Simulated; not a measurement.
# P2W (Cmc2_1): electron–phonon coupling and resistivity, part 2 of 3

Aim: how strongly do electrons couple to phonons in P2W (Cmc2_1), and what resistivity does that give?

DFT PBEsol, scalar-relativistic, plane waves, PAW; PAW set soft_1.

So far. Step 2 (Relaxation): The largest force is now 8.7e-4 eV/Å and the largest stress component 0.0082 GPa. Step 3 (Relaxing tightly for phonons): The largest force is now 2.4e-4 eV/Å and the largest stress component 0.0037 GPa, small enough for phonons. The relaxed cell has a, b, c = 3.151, 11.137, 4.951 Å (conventional setting).

### Step 4. Phonons: q 2×2×2, k 6×6×4

Before any scattering is computed, the phonons show whether the structure is a minimum.

Contents of input.yaml:

```yaml
crystal:
  lattice:
    - [1.5753813543, -5.5683670626, 0.0]
    - [1.5753813543, 5.5683670626, 0.0]
    - [0.0, 0.0, 4.9513863041]
  atoms:
    - { symbol: P, position: [0.570115725, 0.429884275, 0.1173008883] }
    - { symbol: P, position: [0.429884275, 0.570115725, 0.6173008883] }
    - { symbol: P, position: [0.7030468207, 0.2969531793, 0.7993096439] }
    - { symbol: P, position: [0.2969531793, 0.7030468207, 0.2993096439] }
    - { symbol: W, position: [0.906782156, 0.093217844, 0.0003894677] }
    - { symbol: W, position: [0.093217844, 0.906782156, 0.5003894677] }
kpoints:
  mp_grid: { grid: [6, 6, 4] }
hamiltonian:
  xc: pbesol
  pseudopotentials: { kind: paw, paw: { folder: soft_1 }, xc_functional: pbe }
scf:
  occupations: { method: methfessel_paxton, width: 0.2 }
output:
  eigenvalues: true
phonons:
  method: dfpt
  qmesh: [2, 2, 2]
  temperatures: { t_max: 1000, t_step: 50 }
  qpath:
    path:
      - [[0.0, 0.0, 0.0], [-0.5, 0.5, 0.0]]
      - [[0.0, 0.0, 0.0], [0.0, 0.0, 0.5]]
    npoints: 6
```

Command:

```bash
$ dft run input.yaml --threads 16 --pin off --max-ram 92160MiB --backend cuda --events-out ev --progress --plain --runs-dir out --max-vram 78GiB
```

Numbers of over 12 decimals in the logs are rounded to 6 here.

The log of the run:

```text
Warning: phonons: the dynamical matrix that this run interpolates holds no multipole term above the dipole-dipole one, and a site of this crystal is no centre of inversion, so its interpolated transverse optical and acoustic branches and sound speeds can stay off near Gamma, and the density of states and the thermodynamics with them. What a run solves at a wave vector of phonons.qpoints, Gamma apart, where the deck admits one, is free of this, and under fd what a larger phonons.supercell samples
[...]
Crystal: 6 atoms, lattice volume = 86.870 Å³
Basis set: ecut = 420 eV, 1723 PW (Γ), exchange–correlation on 80×80×72 points (8 copies of the dense FFT grid, shifted against one another)
Bands: 30, of which v1, the nominal top of the filled ones, is band 24 counted from 1 (23 counted from 0)
Symmetry: 4 space group operations
k-points: 39 of 144 (time reversal used)
[...]
SCF iter   1: F=—  HF=-23478.783279 eV  |F-HF|=—  |Δ(HF+E_count)|=         —  Δρ=5.11e-2  dr2=1.70e0  ethr=3.10e-3  ⟨swp⟩=6.6  Hψ=5931  notcnv=0
[...]
SCF iter   2: F=—  HF=-23478.405087 eV  |F-HF|=—  |Δ(HF+E_count)|=   3.78e-1  S|Δr|=    0.00e0  Δρ=2.90e-2  dr2=5.36e-1  ethr=3.10e-3  ⟨swp⟩=2.0  Hψ=1686  notcnv=0
[...]
SCF iter  10: F=-23478.226971 eV  HF=-23478.226971 eV  |F-HF|=1.46e-11  |Δ(HF+E_count)|=  1.46e-11  S|Δr|=    0.00e0  Δρ=4.44e-8  dr2=2.33e-12  ethr=1.00e-12  ⟨swp⟩=6.3  Hψ=5576  notcnv=0
SCF 1 converged in 10 iterations: F = -23478.226971 eV  dr2 = 2.33e-12
[...]
SCF iter   1: F=—  HF=-23478.226930 eV  |F-HF|=—  |Δ(HF+E_count)|=         —  Δρ=1.07e-6  dr2=8.44e-10  ethr=6.42e-8  ⟨swp⟩=4.0  Hψ=9250  notcnv=0
eigensolver tolerance schedule: the retry pair's looser diagonalisation over-reported the residual by 36529.84 of it (diagonalisation noise at 3.11 of the residual, at the tolerance the schedule requests for it); recorded, not acted on — ethr = c·dr2/N_el stays at c = 1.0e-1
[...]
SCF iter   2: F=—  HF=-23478.226971 eV  |F-HF|=—  |Δ(HF+E_count)|=   4.08e-5  S|Δr|=    0.00e0  Δρ=4.58e-7  dr2=1.44e-10  ethr=1.76e-12  ⟨swp⟩=3.8  Hψ=2943  notcnv=0
[...]
SCF iter   4: F=-23478.226971 eV  HF=-23478.226971 eV  |F-HF|=7.28e-12  |Δ(HF+E_count)|=  2.18e-11  S|Δr|=    0.00e0  Δρ=8.67e-8  dr2=5.58e-12  ethr=1.00e-12  ⟨swp⟩=3.2  Hψ=3850  notcnv=0
SCF 2 converged in 4 iterations: F = -23478.226971 eV  dr2 = 5.58e-12
phonons: the bands overlap, so this run is a metal and interpolates without the dipole-dipole term. If the crystal is really an insulator or semiconductor, its LO-TO splitting is missing
[...]
NSCF: frozen V_eff on 39 k-points, pencils in batches of 32, up to order 120
[...]
NSCF: frozen V_eff on 39 k-points
[...]
DFPT response loops at q = (0, 0, 0) (fractional): preconditioner auto → Kerker (q_TF=auto, 2.471 Å⁻¹) (partly filled bands, converged f_vac=0.000); β = 1.00, the filter's whole step (`scf.mixing.beta` (0.50) is not read by the response loops under this deck's `scf.mixing.preconditioner`; to damp them name `kerker` or `kerker_dos`, under which they read `scf.mixing.beta`, and type it under 1.00, their step now; both keys bind the ground state too); Anderson in place of MSR1; while a model of the screening serves, it and β = 1 on shorter waves in the place of filter and β
[...]
SCF converged after 10 iterations
Stability not checked: this state was not tested for a lower state beside it, because cold or Methfessel-Paxton smearing, or corrected tetrahedra, fill the levels in a way that the test cannot read (fill_not_monotonic; see scf.lower_state_search)
Free energy (F): -23478.226971 eV
[...]
Internal energy: -23478.224417 eV  (E = F + TS)
E sigma→0 (E₀):  -23478.226333 eV
Entropy (-TS):   -0.002554 eV (-0.426 meV/atom)
Fermi energy:    15.553087 eV
[...]
--- Band table (eV; the first three rows and the last of 39) ---
  k-point 0: bands = [... 20 lower, 13.3461, 13.9556, 14.2472, 14.6049, 15.7935, 16.8446, 16.8530, 17.5172, ... 2 higher]
  k-point 1: bands = [... 20 lower, 14.0759, 14.2123, 14.2996, 15.1836, 16.0851, 16.8090, 17.1012, 18.0427, ... 2 higher]
  k-point 2: bands = [... 20 lower, 14.3497, 14.3497, 15.3174, 15.3174, 16.4792, 16.4792, 17.4799, 17.4799, ... 2 higher]
  k-point 38: bands = [... 20 lower, 13.7197, 13.7197, 14.3434, 14.3434, 16.5129, 16.5129, 18.3121, 18.3121, ... 2 higher]
--- Phonons (Γ-DFPT): 9 representative perturbations + reference (Σ response iterations 36) ---
  ASR residual: 1.061e-5 → 0.000e0 eV/Å²; symmetrization residual: 3.838e-10 eV/Å²
  ASR residual per site (eV/Å²): 1.06e-5 1.06e-5 7.35e-6 7.35e-6 4.11e-6 4.11e-6
  Γ frequencies (cm⁻¹): 0.00 0.00 0.00 162.25 171.63 172.13 255.27 255.52 280.77 285.17 289.52 325.58 347.95 362.22 393.86 445.06 507.64 536.82
--- Phonons (arbitrary-q DFPT): 6 irreducible q on the 2×2×2 mesh ---
  q = [0.0000, 0.0000, 0.0000] (star 1, of the zone-centre solve; hermiticity 3.61e-11, symmetrization 3.75e-14): -0.00 0.00 0.00 162.25 171.63 172.13 255.27 255.52 280.77 285.17 289.52 325.58 347.95 362.22 393.86 445.06 507.64 536.82
  q = [0.0000, 0.0000, -0.5000] (star 1, 9 solved perturbations in 423 linear systems a pass and spin channel, the states on 39 of 144 k-point pairs; hermiticity 7.36e-11, symmetrization 1.66e-14): 119.30 119.30 125.04 125.04 158.69 158.69 258.17 258.17 272.21 272.21 299.11 299.11 365.33 365.33 421.43 421.43 542.52 542.52
[...]
sum rule: each row above includes the acoustic sum rule's correction from the zone centre's row sums; it moved no ω² by more than (0.32 cm⁻¹)²
  mesh force constants: q→R imaginary residual 0.00e0; ASR residual 1.061e-5 → 0.000e0 eV/Å²; symmetrization residual 8.882e-16 eV/Å²
  interpolated dispersion: 14 rows × 18 modes
  density of states and harmonic sums: on the 20×20×14 q-mesh, interpolated from the force constants of a 2×2×2 supercell (no non-analytic term)
  largest difference from the sums on the solved wave vectors: F 7.12e-2 eV, S 1.03e-4 and C_V 3.23e-5 eV/K
  zero-point energy: 0.323302 eV/cell   skipped modes (ω ≤ 0): 3   left out of the sums: 2.98e-5 of the cell's modes: C_V's classical limit lies that fraction below 3 k_B per atom; for a crystal, a wire or a layer, F and S can be off by more, and a phonons.interpolated_qmesh denser along its periods is the remedy for the sampling
```

The job ended after 4.5 s (1 × NVIDIA GB200 with 16 threads of Arm Neoverse V2, shared host; peak memory 1.8 GiB).

Numbers from this step:

| Item | Value |
| --- | --- |
| zero point energy | 0.3233 eV/cell |
| share of imaginary modes in the plain interpolation between solved wavevectors | 0 |
| highest frequency, solved or plainly interpolated | 544.6 cm⁻¹ |
| Debye temperature (second moment) | 585 K |

Solved on the 2×2×2 mesh alone; all other wavevectors are interpolated. Phonon branches along the path, in cm⁻¹:

```tsv
point	branch 1	branch 2	branch 3	branch 4	branch 15	branch 16	branch 17	branch 18
Γ	0	0	0	162	394	445	508	537
halfway	58	62	97	152	395	441	511	535
Y	91	105	130	136	416	421	514	534
jump to Γ	0	0	0	162	394	445	508	537
halfway	67	70	97	151	397	442	523	542
Z	119	119	125	125	421	421	542	542
```

Among the solved wavevectors the lowest mode, translations apart, is 91 cm⁻¹, so these are real on this k mesh.

### Step 5. Coupling and resistivity: q 2×2×2, k 8×8×4, scattering 12×12×8

Phonons, couplings and the Boltzmann equation in one run.

Edit input.yaml of step 4 so:

```diff
@@ -13,3 +13,3 @@
 kpoints:
-  mp_grid: { grid: [6, 6, 4] }
+  mp_grid: { grid: [8, 8, 4] }
 hamiltonian:
@@ -30 +30,5 @@
     npoints: 6
+  electrical_resistivity:
+    mesh: [12, 12, 8]
+    temperatures: [20.0, 50.0, 80.0, 100.0, 150.0, 200.0, 273.0, 300.0, 400.0, 500.0, 600.0, 800.0]
+  superconductivity: { mesh: [12, 12, 8] }
```

The log of the run:

```text
[...]
Crystal: 6 atoms, lattice volume = 86.870 Å³
Basis set: ecut = 420 eV, 1723 PW (Γ), exchange–correlation on 80×80×72 points (8 copies of the dense FFT grid, shifted against one another)
Bands: 30, of which v1, the nominal top of the filled ones, is band 24 counted from 1 (23 counted from 0)
Symmetry: 4 space group operations
k-points: 63 of 256 (time reversal used)
[...]
SCF iter   1: F=—  HF=-23478.802556 eV  |F-HF|=—  |Δ(HF+E_count)|=         —  Δρ=5.12e-2  dr2=1.70e0  ethr=3.10e-3  ⟨swp⟩=6.4  Hψ=9209  notcnv=0
[...]
SCF iter   3: F=—  HF=-23478.251265 eV  |F-HF|=—  |Δ(HF+E_count)|=   1.73e-1  S|Δr|=    0.00e0  Δρ=4.78e-3  dr2=2.77e-2  ethr=1.12e-3  ⟨swp⟩=2.6  Hψ=3235  notcnv=0
[...]
SCF iter   9: F=-23478.245061 eV  HF=-23478.245061 eV  |F-HF|=7.28e-12  |Δ(HF+E_count)|=  5.09e-11  S|Δr|=    0.00e0  Δρ=1.04e-7  dr2=8.76e-12  ethr=1.00e-12  ⟨swp⟩=5.0  Hψ=10438  notcnv=0
SCF 1 converged in 9 iterations: F = -23478.245061 eV  dr2 = 8.76e-12
[...]
SCF iter   1: F=—  HF=-23478.244984 eV  |F-HF|=—  |Δ(HF+E_count)|=         —  Δρ=9.51e-7  dr2=7.50e-10  ethr=1.32e-7  ⟨swp⟩=3.7  Hψ=14602  notcnv=0
[...]
SCF 2 converged in 4 iterations: F = -23478.245061 eV  dr2 = 3.92e-13
[...]
SCF 3 converged in 9 iterations: F = -23478.245061 eV  dr2 = 8.80e-12
[...]
SCF converged after 9 iterations
[...]
Hall coefficient in a weak field at 50 K (a third of the trace): -2.353e-9 m³/C (as a tensor it moves by 8.5 % between the two finest meshes); by each state's relaxation time: -2.394e-9 m³/C; by a constant relaxation time: -1.839e-9 m³/C
  mean free path at 80 K (of a tensor a third of its trace): 226 nm by what each carries, 155 by the Fermi surface alone
[...]
the resistivity times a path that all electrons share, by the Fermi surface of the deck's mesh alone (a third of the trace): 4.823e-15 Ω·m²
  not converged in the mesh (λ; λ_tr; the resistivity at 20 K by 57.75 %; the resistivity at 50 K by 2.88 %; the resistivity at 80 K by 16.72 %; the resistivity at 100 K by 21.03 %; the resistivity at 150 K by 25.43 %; the resistivity at 200 K by 27.67 %; the resistivity at 273 K by 30.11 %; the resistivity at 300 K by 30.88 %; the resistivity at 400 K by 33.36 %; the resistivity at 500 K by 35.34 %; the resistivity  [...]
  vibrations of 8 cells: unjudged by the run; compare a larger repeat
  the changes of the potential over all sites missed a rigid shift's by 0.00 % (the site terms' by 0.00 %)
  between the force constants' wavevectors the phonons are obtained by Fourier interpolation alone: along a vector of fewer than three repeats the shortest translation of the supercell is 6.302 Å, and under 7.500 Å the phonon self-energy is left out by default: enlarge phonons.supercell (under dfpt, phonons.qmesh)
--- Superconductivity: potentials and phonons of a 2×2×2 supercell ---
           mesh         λ    ħω_log (meV)  μ* declared at (meV)
        12×12×8    0.1819          26.434               32.920
          6×6×4    0.1675          28.775               34.623
  λ by the species' shares of the modes' patterns: P 0.0938, W 0.0881
  with the Fermi level up to 67.7 meV (the hardest mode) off, states and modes as they are: density of states 0.5679 to 0.6368 /eV of one spin and cell, λ 0.1720 to 0.2069
  transition temperature on the deck's mesh (K), isotropic and anisotropic, restricted to the Fermi surface (FSR) and over the full bandwidth (FBW), and the last with the density of states resolved in a narrower window:
        μ*   McMillan   Allen–Dynes      iso. FSR      iso. FBW    aniso. FSR    aniso. FBW  narrow window
      0.08      0.000         0.000    none_found    none_found    none_found    none_found     none_found
      0.10      0.000         0.000    none_found    none_found    none_found    none_found     none_found
      0.12      0.000         0.000    none_found    none_found    none_found    none_found     none_found
      0.13      0.000         0.000    none_found    none_found    none_found    none_found     none_found
      0.14      0.000         0.000    none_found    none_found    none_found    none_found     none_found
      0.16      0.000         0.000    none_found    none_found    none_found    none_found     none_found
      0.20          -             -    none_found    none_found    none_found    none_found     none_found
  none_found: no transition down to 0.1 K
  isotope coefficients −∂ln Tc/∂ln M under μ* = 0.13, the force constants as they are, of the isotropic transitions restricted to the Fermi surface and over the full bandwidth: P - and -, W - and -
  not converged in the mesh (λ): between neighbouring meshes, the two finest first, λ moves by 7.95 % and the anisotropic transition temperature over the full bandwidth at μ* = 0.13 by nothing (neither mesh has one); converged means that the two finest part by at most 2.00 % and 5.00 %
  vibrations of 8 cells: unjudged by the run; compare a larger repeat
[...]
```

It took 26 s on 1 × NVIDIA GB200 with 16 threads; peak memory 2.2 GiB; 4.4 min of CPU time.

This step gave:

```
zero point energy                                 : 0.3245 eV/cell
highest frequency, solved or plainly interpolated : 546 cm⁻¹
Debye temperature (second moment)                 : 587 K
resistivity at 300 K                              : 39.3 μΩ cm, mean of the axes
coupling constant λ                               : 0.1819
density of states at the Fermi level              : 0.5775 states/eV a spin and cell
log mean phonon energy ħω_log                     : 26.43 meV
transport coupling constant λ_tr                  : 0.1935, 0.1823, 0.1695 (xx, yy, zz)
Drude plasma energy                               : 2.321, 1.838, 2.66 eV (xx, yy, zz)
resistivity times mean free path                  : 38.14, 77.43, 29.12 × 10⁻¹⁶ Ω m² (xx, yy, zz)
second-moment phonon energy ħω₂                   : 32.92 meV
```

The Eliashberg function α²F has structure finer than the step of the table below, so its rows give means over 2 meV, whole bins alone (the curve runs from 0.264 to 67.4 meV). Peaks (meV: height): α²F 21.9: 0.142, 34.6: 0.0795, 42.6: 0.363, 44.2: 0.185, 49.5: 0.113, 51.0: 0.126, 61.6: 0.0503; α²F tr 20.4: 0.143, 42.6: 0.441, 44.2: 0.228, 49.5: 0.111, 51.0: 0.136, 61.6: 0.0798.

Table of Eliashberg function α²F by phonon energy; means over each step:

```tsv
phonon energy (meV)	α²F	α²F tr
2	1.8e-5	2.3e-6
4	3.2e-4	1.5e-4
6	0.00177	9.2e-4
8	0.00471	0.00262
10	0.00932	0.00570
12	0.0180	0.0119
14	0.0294	0.0230
16	0.0402	0.0396
18	0.0847	0.0656
20	0.104	0.0969
22	0.0934	0.0872
24	0.0306	0.0459
26	1.6e-4	2.4e-4
28	0.00165	0.00278
30	0.0295	0.0490
32	0.0516	0.0621
34	0.0561	0.0399
36	0.0463	0.0387
38	0.0445	0.0698
40	0.0537	0.0475
42	0.194	0.220
44	0.132	0.166
46	0.0755	0.0947
48	0.0285	0.0288
50	0.0752	0.0815
52	0.0540	0.0454
54	0.0128	0.00849
56	4.9e-4	3.0e-4
58	0	0
60	0.00251	0.00414
62	0.0364	0.0526
64	0.0282	0.0286
66	0.0167	0.0165
```

By its own test the run is not converged in the mesh. λ = 0.182 and 39.3 μΩ cm at 300 K. The run's own test puts 31 % between its two finest meshes on the component of the resistivity at 300 K that moves most, so it is not converged.

### Step 6. Resistivity: q 3×3×2, k 9×9×6, scattering 16×16×8

The next rung changes the q mesh, which sets the reach of the force constants and couplings; the k mesh of the density and its response; the scattering mesh, which samples the Fermi surface.

Edit input.yaml of step 5 so:

```diff
@@ -13,3 +13,3 @@
 kpoints:
-  mp_grid: { grid: [8, 8, 4] }
+  mp_grid: { grid: [9, 9, 6] }
 hamiltonian:
@@ -23,3 +23,3 @@
   method: dfpt
-  qmesh: [2, 2, 2]
+  qmesh: [3, 3, 2]
   temperatures: { t_max: 1000, t_step: 50 }
@@ -31,4 +31,4 @@
   electrical_resistivity:
-    mesh: [12, 12, 8]
+    mesh: [16, 16, 8]
     temperatures: [20.0, 50.0, 80.0, 100.0, 150.0, 200.0, 273.0, 300.0, 400.0, 500.0, 600.0, 800.0]
-  superconductivity: { mesh: [12, 12, 8] }
+  superconductivity: { mesh: [16, 16, 8] }
```

The log of the run:

```text
[...]
Crystal: 6 atoms, lattice volume = 86.870 Å³
Basis set: ecut = 420 eV, 1723 PW (Γ), exchange–correlation on 80×80×72 points (8 copies of the dense FFT grid, shifted against one another)
Bands: 30, of which v1, the nominal top of the filled ones, is band 24 counted from 1 (23 counted from 0)
Symmetry: 4 space group operations
k-points: 100 of 486 (time reversal used)
[...]
0.13      0.000         0.000    none_found    none_found    none_found    none_found     none_found
      0.14      0.000         0.000    none_found    none_found    none_found    none_found     none_found
      0.16      0.000         0.000    none_found    none_found    none_found    none_found     none_found
      0.20          -             -    none_found    none_found    none_found    none_found     none_found
  none_found: no transition down to 0.1 K
[...]
vibrations of 18 cells: unjudged by the run; compare a larger repeat
[...]
[key lines of the parts left out:]
SCF converged after 10 iterations
```

The job ended after 92 s (1 × NVIDIA GB200 with 16 threads; peak memory 5.9 GiB; 9.8 min of CPU time).

This step gave:

```yaml
zero_point_energy: 0.3237 eV/cell
highest_frequency_solved_or_plainly_interpolated: 545 cm⁻¹
debye_temperature_second_moment: 586 K
resistivity_at_300_k: 37.96 μΩ cm, mean of the axes
coupling_constant_lambda: 0.1934
density_of_states_at_the_fermi_level: 0.5882 states/eV a spin and cell
log_mean_phonon_energy_omega_log: 25.85 meV
transport_coupling_constant_lambda_tr: 0.1996, 0.1931, 0.1764 (xx, yy, zz)
drude_plasma_energy: 2.334, 1.93, 2.701 eV (xx, yy, zz)
resistivity_times_mean_free_path: 38.48, 77.41, 28.73 × 10⁻¹⁶ Ω m² (xx, yy, zz)
second_moment_phonon_energy_omega: 32.28 meV
```

Resistivity, by row:

```tsv
T (K)	ρ_xx (μΩ cm)	ρ_yy	ρ_zz	ρ by Ziman's lowest order, mean	ρ by relaxation times, mean	within 2 % of the coarser mesh
20	0.01635	0.02079	0.009389	0.02803	0.02481	no
50	0.8019	0.9795	0.4933	1.075	0.8374	no
80	3.249	4.088	2.028	3.894	3.249	no
100	5.585	7.222	3.532	6.484	5.577	no
150	12.88	17.53	8.344	14.28	12.99	no
200	20.96	29.3	13.75	22.68	21.29	no
273	32.65	46.45	21.61	34.83	33.34	no
300	36.85	52.58	24.44	39.2	37.66	no
400	51.73	74.07	34.53	54.74	52.92	no
500	65.72	93.66	44.12	69.33	67.11	no
600	79	111.6	53.36	83.12	80.42	no
800	104.1	143.6	71.26	109	105.1	no
```

The self-energy step met imaginary modes, so this run fell back to plain Fourier phonons and is not comparable with runs that kept it. By its own test the run is not converged in the mesh. λ = 0.193 and 38.0 μΩ cm at 300 K, against 0.182 and 39.3 in the run with q 2×2×2, k 8×8×4, scattering 12×12×8 (+6.3 % and -3.4 %). The run's own test puts 9 % between its two finest meshes on the component of the resistivity at 300 K that moves most, more than that change. By the run's own test λ moves by 23 % between its two finest scattering meshes.

(Part 2 of 3 ends here.)

[Logs are printed without paths, hosts, clocks, repeated set-up lines and the standing remarks that a program may print on its own settings, such as how far it seeks lower states.]

[Hosts, paths, dates, database ids (printed as entryN), source tags and the programs' standing remarks are cut or masked in the printed files.]
